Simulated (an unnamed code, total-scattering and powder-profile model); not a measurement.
**One structure, several PDFs: ZnCoSO**

Space group P3m1 (no. 156), a = 3.5345 Å, c = 5.7783 Å.

| site | atom | x | y | z |
| --- | --- | --- | --- | --- |
| 1a | Zn | 0 | 0 | 0.0394 |
| 1b | Co | 1/3 | 2/3 | 0.4705 |
| 1b | S | 1/3 | 2/3 | 0.8657 |
| 1a | O | 0 | 0 | 0.3809 |

The structure is made up (other elements in a known structure type) and was relaxed with DFT (PBE) in that symmetry; it need not be stable.

G(r) = 4πr[ρ(r) − ρ₀] is calculated in real space: each pair gives a Gaussian of variance (Ui + Uj)(1 − δ₂/r² + Qbroad²r²) and weight bi bj/⟨b⟩², damped by exp(−(Qdamp r)²/2) and cut at Qmax. Base settings: neutron weights, Uiso Zn 0.0043, Co 0.0054, S 0.0064, O 0.0062 Å², Qmax 40 Å⁻¹, Qdamp 0.017 Å⁻¹, Qbroad 0 Å⁻¹, δ₂ 0 Å², r up to 12.0 Å.

Maxima of clear prominence from the shortest distance on (24 at most), r in Å (G in Å⁻²): 2.11 (2.0), 3.53 (7.2), 4.07 (4.2), 5.19 (2.7), 6.13 (3.3), 6.76 (3.2), 7.20 (2.7), 7.98 (0.2), 8.45 (2.9), 9.35 (3.7), 10.11 (2.3), 11.00 (4.7).

Change: Qmax to 8.

Maxima: 2.15 (1.7), 3.63 (3.5), 5.21 (2.3), 6.15 (2.2), 7.00 (2.1), 8.40 (1.3), 9.30 (3.7), 10.12 (0.7), 11.03 (3.7). Against the base, the maximum nearest 2.11 Å goes from 2.0 to 1.7 Å⁻² (shells may merge or split there), the r.m.s. of G beyond 8.4 Å goes from 2.28 to 2.06, the largest change of G is -3.7 Å⁻², at 3.5 Å and the ripple well below the shortest distance goes from 0.00 to 0.07. Qmax sets the resolution: a lower cut widens all peaks alike and adds ripples of period 2π/Qmax.

Change: Qmax to 12.

Maxima: 2.12 (1.9), 2.90 (-1.7), 3.52 (5.4), 4.09 (3.5), 5.20 (2.1), 6.18 (2.8), 6.77 (2.0), 7.28 (3.4), 7.92 (0.0), 8.47 (2.0), 9.38 (3.8), 10.09 (1.7), 11.07 (3.4). Against the base, the maximum nearest 2.11 Å goes from 2.0 to 1.9 Å⁻² (shells may merge or split there), the r.m.s. of G beyond 8.4 Å goes from 2.28 to 2.19, the largest change of G is -1.8 Å⁻², at 3.5 Å and the ripple well below the shortest distance goes from 0.00 to 0.13. Qmax sets the resolution: a lower cut widens all peaks alike and adds ripples of period 2π/Qmax.

Change: Qdamp to 0.08.

Maxima: 2.11 (1.9), 3.53 (6.9), 4.07 (4.0), 5.19 (2.5), 6.13 (2.9), 6.76 (2.8), 7.19 (2.3), 7.98 (0.2), 8.45 (2.3), 9.35 (2.8), 10.11 (1.7), 11.00 (3.2). Against the base, the maximum nearest 2.11 Å goes from 2.0 to 1.9 Å⁻² (shells may merge or split there), the r.m.s. of G beyond 8.4 Å goes from 2.28 to 1.64 and the largest change of G is -1.4 Å⁻², at 11.0 Å. Qdamp scales G by exp(−(Qdamp r)²/2), so it lowers the near peaks least.

Change: δ₂ to 3.

Maxima: 1.99 (2.5), 3.53 (8.4), 4.07 (4.7), 5.19 (3.0), 6.13 (3.5), 6.76 (3.4), 7.19 (2.7), 7.98 (0.2), 8.45 (3.0), 9.35 (3.7), 10.11 (2.3), 11.00 (4.8). Against the base, the maximum nearest 2.11 Å goes from 2.0 to 2.5 Å⁻² (shells may merge or split there), the r.m.s. of G beyond 8.4 Å goes from 2.28 to 2.30, the largest change of G is +1.2 Å⁻², at 3.5 Å and the ripple well below the shortest distance goes from 0.00 to 0.03. δ₂ narrows mostly the nearest peaks, as correlated motion does.

**Question.** One more setting was changed from the base, and the maxima became 2.25 (2.5), 3.53 (6.6), 4.17 (2.3), 5.21 (1.1), 6.12 (2.4), 6.77 (3.7), 7.09 (2.4), 7.99 (-0.5), 8.45 (2.9), 9.28 (5.3), 9.98 (1.7), 10.61 (0.0), 11.02 (7.7), 11.69 (-0.9). Which, and how?

Against the base, the maximum nearest 2.11 Å goes from 2.0 to 2.5 Å⁻² (shells may merge or split there), the r.m.s. of G beyond 8.4 Å goes from 2.28 to 2.82 and the largest change of G is -3.5 Å⁻², at 10.2 Å. The change: the radiation to x-rays. Distances stay, weights change with bi bj.

Measured cost of a run of the study that this comes from (unnamed code, cell relaxation, PBE, spin-polarised, ZnCoSO, 4 atoms, k-mesh 8×8×5, cutoff 420 eV): 49 s on 4 threads of Arm Neoverse V1, shared host.

[A formula made up here can match a known compound.]
